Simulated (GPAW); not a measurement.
# Alpha-Al2Se3 ferroelectric layer monolayer: work function by functional and basis, part 2 of 3

How far do functional and basis move the work function of alpha-Al2Se3 ferroelectric layer monolayer? Where a layer proves gapped, the work function hangs on where the smearing puts the Fermi level, and the band edges take its place.

GPAW 26.7.0; GPAW, PAW setups; layer in a repeated cell with vacuum, relaxation of atoms and in-plane cell (the session's first sound run).

So far, upper work function (eV): step 3 (plane waves, PBE) 5.63; step 4 (GPAW, PAW setups) 5.83; step 5 (LDA) 5.89.

**6. Self-consistent run: xc = "RPBE"**

The same geometry under RPBE, to see how far the functional moves the levels against the vacuum.

Contents of run.py:

```python
import json
import numpy as np
from ase import Atoms
from gpaw import GPAW, PW

slab = Atoms(
    ['Se', 'Al', 'Se', 'Al', 'Se'],
    positions=[
        [-0.00000, -0.00000, 7.00000],
        [-0.00000, 2.18803, 8.13295],
        [-0.00000, 2.18803, 10.46756],
        [1.89489, 1.09402, 12.04588],
        [0.00000, 0.00000, 13.27187]],
    cell=[[3.78978, -0.0, 0.0], [-1.89489, 3.28205, 0.0], [0.0, 0.0, 20.2719]],
    pbc=[True, True, False])

slab.calc = GPAW(mode=PW(400), xc='RPBE', kpts={'size': (9, 9, 1), 'gamma': True},
                 occupations={'name': 'fermi-dirac', 'width': 0.05}, nbands='200%',
                 convergence={'density': 1e-05}, maxiter=200,
                 poissonsolver={'dipolelayer': 'xy'},
                 symmetry={'tolerance': 1e-3}, txt='slab.txt')
result = {}
energy = slab.get_potential_energy()
fermi = slab.calc.get_fermi_level()
v = slab.calc.get_electrostatic_potential().mean((0, 1)) - fermi
n = slab.calc.get_pseudo_density().mean((0, 1))
L = slab.cell[2, 2]
z = np.arange(len(v)) * L / len(v)
low, high = slab.positions[:, 2].min(), slab.positions[:, 2].max()
below, above = np.interp([low - 4.8, high + 4.8], z, v)
slopes = [np.interp(x, z, np.gradient(v, z)) for x in (low - 4.8, high + 4.8)]
eps = np.array([[slab.calc.get_eigenvalues(k, s) for k in range(len(slab.calc.get_ibz_k_points()))]
                for s in range(slab.calc.get_number_of_spins())]) - fermi
top, bottom = eps[eps < 0].max(), eps[eps > 0].min()
dipole = slab.get_dipole_moment()[2]
print(f'energy {energy:.4f} eV, Fermi level {fermi:.4f} eV, dipole {dipole:.5f} e A')
print(f'potential 4.8 A off the faces, from the Fermi level: lower {below:.4f} eV, upper {above:.4f} eV')
print(f'slope of the potential there: lower {slopes[0]:.5f}, upper {slopes[1]:.5f} eV/A')
print(f'nearest levels on the mesh: {top:.4f} and {bottom:.4f} eV')
print('magnetic moment', round(slab.get_magnetic_moment(), 3))
result.update(energy=energy, fermi=fermi, dipole=dipole, below=below, above=above, slopes=slopes, edges=[top, bottom],
              z=z.tolist(), v=v.tolist(), n=n.tolist(), positions=slab.positions.tolist(),
              forces=slab.get_forces(apply_constraint=False).tolist(), moments=slab.get_magnetic_moments().tolist())
json.dump(result, open('result.json', 'w'))
```

The run is started by

```console
OMP_NUM_THREADS=1 OPENBLAS_NUM_THREADS=1 python run.py
```

Run time: 30 s. Hardware: 1 thread of AMD EPYC 7R13 (Zen 3), shared host; peak memory 0.2 GiB.

Numbers from this step:

```yaml
dipole_along_the_normal: -0.1229 e·Å
levels_nearest_the_fermi_level_on_the_mesh: -0.8798, 0.8733 eV from the Fermi level
upper_work_function: 5.537 eV
lower_work_function: 3.745 eV
upper_ionisation_energy: 6.417 eV
```

The electrostatic potential energy of an electron (without an applied field's), less the Fermi level, planar mean oscillates, so the rows of the table below give means over windows of 0.5 Å about each position, cut where the curve ends. Its maxima inside the range that stand out by 2 % of the span (Å: eV): 7.71: -9.19, 9.40: 1.37, 11.30: -3.12, 12.56: -6.33, 18.27: 5.54. Its minima: 7.07: -17.2, 8.02: -10.1, 10.45: -14.7, 12.04: -8.42, 13.20: -15.0.

Table of electrostatic potential energy of an electron (without an applied field's), less the Fermi level, planar mean by z; means over each step:

```csv
z (Å),"electrostatic potential energy of an electron (without an applied field's), less the Fermi level, planar mean (eV)"
0.0,4.31
0.5,3.80
1.0,3.75
1.5,3.75
2.0,3.75
2.5,3.75
3.0,3.75
3.5,3.74
4.0,3.74
4.5,3.72
5.0,3.61
5.5,3.18
6.0,1.29
6.5,-5.83
7.0,-15.7
7.5,-10.9
8.0,-9.71
8.5,-6.14
9.0,-0.422
9.5,0.832
10.0,-5.27
10.5,-13.1
11.0,-5.76
11.5,-4.29
12.0,-7.85
12.5,-6.86
13.0,-11.5
13.5,-10.4
14.0,0.271
14.5,4.31
15.0,5.25
15.5,5.47
16.0,5.52
16.5,5.53
17.0,5.54
17.5,5.54
18.0,5.54
18.5,5.54
19.0,5.54
19.5,5.54
20.0,5.33
```

The highest filled level lies 0.880 eV under the Fermi level, so the ionisation energy from the upper face is 5.537 + 0.880 = 6.417 eV, against 6.481 eV in the base run.

**7. Self-consistent run: xc = "vdW-DF2"**

The same geometry under vdW-DF2, to see how far the functional moves the levels against the vacuum (the van der Waals functionals take revPBE setups).

Edit run.py of step 6 so:

```diff
@@ -16,3 +16,3 @@
 
-slab.calc = GPAW(mode=PW(400), xc='RPBE', kpts={'size': (9, 9, 1), 'gamma': True},
+slab.calc = GPAW(mode=PW(400), xc='vdW-DF2', kpts={'size': (9, 9, 1), 'gamma': True},
                  occupations={'name': 'fermi-dirac', 'width': 0.05}, nbands='200%',
```

Run time: 58 s. Hardware: 1 thread; peak memory 0.36 GiB.

Numbers from this step:

| Quantity | Value |
| --- | --- |
| dipole along the normal | -0.1211 e·Å |
| levels nearest the Fermi level on the mesh | -0.7724, 0.6751 eV from the Fermi level |
| upper work function | 6.079 eV |
| lower work function | 4.313 eV |
| upper ionisation energy | 6.851 eV |

The electrostatic potential energy of an electron (without an applied field's), less the Fermi level, planar mean oscillates, so the rows of the table below give means over windows of 0.5 Å about each position, cut where the curve ends. Its maxima inside the range that stand out by 2 % of the span (Å: eV): 7.71: -8.95, 9.40: 1.44, 11.30: -3.04, 12.56: -6.18, 18.90: 6.08. Its minima: 7.07: -16.9, 8.02: -9.88, 10.45: -14.5, 12.04: -8.37, 13.20: -14.8.

The electrostatic potential energy of an electron (without an applied field's), less the Fermi level, planar mean by z; means over each step:

```
z (Å)  electrostatic potential energy of an electron (without an applied field's), less the Fermi level, planar mean (eV)
  0.0                                                                                                                4.87
  0.5                                                                                                                4.36
  1.0                                                                                                                4.31
  1.5                                                                                                                4.31
  2.0                                                                                                                4.31
  2.5                                                                                                                4.31
  3.0                                                                                                                4.31
  3.5                                                                                                                4.31
  4.0                                                                                                                4.30
  4.5                                                                                                                4.27
  5.0                                                                                                                4.15
  5.5                                                                                                                3.66
  6.0                                                                                                                1.66
  6.5                                                                                                               -5.55
  7.0                                                                                                               -15.5
  7.5                                                                                                               -10.7
  8.0                                                                                                               -9.53
  8.5                                                                                                               -6.03
  9.0                                                                                                              -0.361
  9.5                                                                                                               0.913
 10.0                                                                                                               -5.13
 10.5                                                                                                               -13.0
 11.0                                                                                                               -5.63
 11.5                                                                                                               -4.24
 12.0                                                                                                               -7.79
 12.5                                                                                                               -6.72
 13.0                                                                                                               -11.4
 13.5                                                                                                               -10.2
 14.0                                                                                                               0.560
 14.5                                                                                                                4.71
 15.0                                                                                                                5.74
 15.5                                                                                                                6.00
 16.0                                                                                                                6.06
 16.5                                                                                                                6.07
 17.0                                                                                                                6.08
 17.5                                                                                                                6.08
 18.0                                                                                                                6.08
 18.5                                                                                                                6.08
 19.0                                                                                                                6.08
 19.5                                                                                                                6.08
 20.0                                                                                                                5.87
```

The highest filled level lies 0.772 eV under the Fermi level, so the ionisation energy from the upper face is 6.079 + 0.772 = 6.851 eV, against 6.481 eV in the base run.

**8. Self-consistent run: xc = "revPBE"**

The same geometry under revPBE, to see how far the functional moves the levels against the vacuum.

Edit run.py of step 7 so:

```diff
@@ -16,3 +16,3 @@
 
-slab.calc = GPAW(mode=PW(400), xc='vdW-DF2', kpts={'size': (9, 9, 1), 'gamma': True},
+slab.calc = GPAW(mode=PW(400), xc='revPBE', kpts={'size': (9, 9, 1), 'gamma': True},
                  occupations={'name': 'fermi-dirac', 'width': 0.05}, nbands='200%',
```

Wall time 27 s (1 thread); peak memory 0.2 GiB.

This step gave:

```
dipole along the normal                    : -0.1224 e·Å
levels nearest the Fermi level on the mesh : -0.8731, 0.8663 eV from the Fermi level
upper work function                        : 5.536 eV
lower work function                        : 3.752 eV
upper ionisation energy                    : 6.409 eV
```

The highest filled level lies 0.873 eV under the Fermi level, so the ionisation energy from the upper face is 5.536 + 0.873 = 6.409 eV, against 6.481 eV in the base run.

**9. Real-space grid: mode = "fd"**

A real-space grid is a second complete basis, so it checks the plane-wave result.

Edit run.py of step 8 so:

```diff
@@ -3,3 +3,3 @@
 from ase import Atoms
-from gpaw import GPAW, PW
+from gpaw import GPAW
 
@@ -16,3 +16,3 @@
 
-slab.calc = GPAW(mode=PW(400), xc='revPBE', kpts={'size': (9, 9, 1), 'gamma': True},
+slab.calc = GPAW(mode='fd', h=0.18, xc='PBE', kpts={'size': (9, 9, 1), 'gamma': True},
                  occupations={'name': 'fermi-dirac', 'width': 0.05}, nbands='200%',
```

Wall time 1.9 min (1 thread); peak memory 0.55 GiB.

Numbers from this step:

* dipole along the normal: -0.1206 e·Å
* levels nearest the Fermi level on the mesh: -0.8490, 0.8438 eV from the Fermi level
* upper work function: 5.631 eV
* lower work function: 3.876 eV
* upper ionisation energy: 6.480 eV

The electrostatic potential energy of an electron (without an applied field's), less the Fermi level, planar mean oscillates, so the rows of the table below give means over windows of 0.5 Å about each position, cut where the curve ends. Its maxima inside the range that stand out by 2 % of the span (Å: eV): 7.69: -9.04, 9.41: 1.50, 11.31: -3.00, 12.58: -6.23. Its minima: 7.06: -17.1, 8.05: -9.93, 10.50: -14.5, 12.04: -8.30, 13.21: -15.0.

Electrostatic potential energy of an electron (without an applied field's), less the Fermi level, planar mean against z; means over each step:

```
z (Å)  electrostatic potential energy of an electron (without an applied field's), less the Fermi level, planar mean (eV)
  0.0                                                                                                                4.04
  0.5                                                                                                                3.88
  1.0                                                                                                                3.88
  1.5                                                                                                                3.88
  2.0                                                                                                                3.88
  2.5                                                                                                                3.88
  3.0                                                                                                                3.88
  3.5                                                                                                                3.87
  4.0                                                                                                                3.87
  4.5                                                                                                                3.85
  5.0                                                                                                                3.75
  5.5                                                                                                                3.32
  6.0                                                                                                                1.44
  6.5                                                                                                               -5.74
  7.0                                                                                                               -15.6
  7.5                                                                                                               -10.7
  8.0                                                                                                               -9.57
  8.5                                                                                                               -5.96
  9.0                                                                                                              -0.271
  9.5                                                                                                               0.992
 10.0                                                                                                               -5.17
 10.5                                                                                                               -13.0
 11.0                                                                                                               -5.62
 11.5                                                                                                               -4.14
 12.0                                                                                                               -7.73
 12.5                                                                                                               -6.73
 13.0                                                                                                               -11.5
 13.5                                                                                                               -10.4
 14.0                                                                                                               0.417
 14.5                                                                                                                4.39
 15.0                                                                                                                5.36
 15.5                                                                                                                5.57
 16.0                                                                                                                5.62
 16.5                                                                                                                5.63
 17.0                                                                                                                5.63
 17.5                                                                                                                5.63
 18.0                                                                                                                5.63
 18.5                                                                                                                5.63
 19.0                                                                                                                5.63
 19.5                                                                                                                5.63
 20.0                                                                                                                5.63
```

The highest filled level lies 0.849 eV under the Fermi level, so the ionisation energy from the upper face is 5.631 + 0.849 = 6.480 eV, against 6.481 eV in the base run.

(Part 2 of 3 ends here.)

[Logs are printed without paths, hosts, clocks, repeated set-up lines and the standing remarks that a program may print on its own settings, such as how far it seeks lower states.]

[Hosts, paths, dates, database ids (printed as entryN), source tags and the programs' standing remarks are cut or masked in the printed files.]
